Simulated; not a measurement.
```xyz
3
Lattice="3.196 0.000 0.000 -1.598 2.768 0.000 0.000 0.000 28.308" Properties=species:S:1:pos:R:3 subject="Lattice dynamics of HfO2 monolayer (1T)" method="DFT LDA, scalar-relativistic, plane waves, PAW" program="unnamed code" settings_of_one_run="cutoff 420 eV, 12×12×1 k-mesh, 6×6×1 q-mesh, fixed occupations" cost="5 runs, 11 min in all on 4 threads of AMD EPYC 7R13 (Zen 3), shared host (the runs of this entry)" notes="Values taken over the cell’s volume include its vacuum. The program’s warnings: phonon interpolation lacks quadrupole term and symmetry narrowed by fft grid. In a sheet or slab the interpolated bending branch near Γ is rough, since the rotational sum rule isn’t imposed. Spin-orbit coupling is left out, which can matter for the heavy elements here. The starting cell was built on a prototype and not taken from a measurement. These are harmonic frequencies at zero temperature: anharmonic shifts, linewidths and thermal expansion are left out." space_group_after_relaxation_within_0p01_a="P-3m1" area_per_atom="2.95 Å²" gap_on_the_k_mesh="4.88 eV" highest_optical_mode_at_the_zone_centre_no_lo_to_term="561 cm⁻¹" lowest_optical_zone_centre_mode="292 cm⁻¹" largest_born_charge_third_of_the_trace="4.40 e" lowest_mode_on_the_q_mesh_acoustic_modes_at_gamma_apart="17.6 cm⁻¹" highest_frequency_on_the_path_or_at_a_solved_wavevector="656 cm⁻¹" zero_point_energy_per_atom="68.2 meV" heat_capacity_at_300_k="18.7 J/(mol atoms K)" vibrational_entropy_at_300_k="21.1 J/(mol atoms K)" imaginary_modes_on_the_6x6x1_q_mesh="none"
Hf    0.000    0.000   10.000
O     0.000    1.845   10.954
O     1.598    0.923    9.046
```

[Logs are printed without paths, hosts, clocks, repeated set-up lines and the standing remarks that a program may print on its own settings, such as how far it seeks lower states.]

[Hosts, paths, dates, database ids (printed as entryN), source tags and the programs' standing remarks are cut or masked in the printed files.]
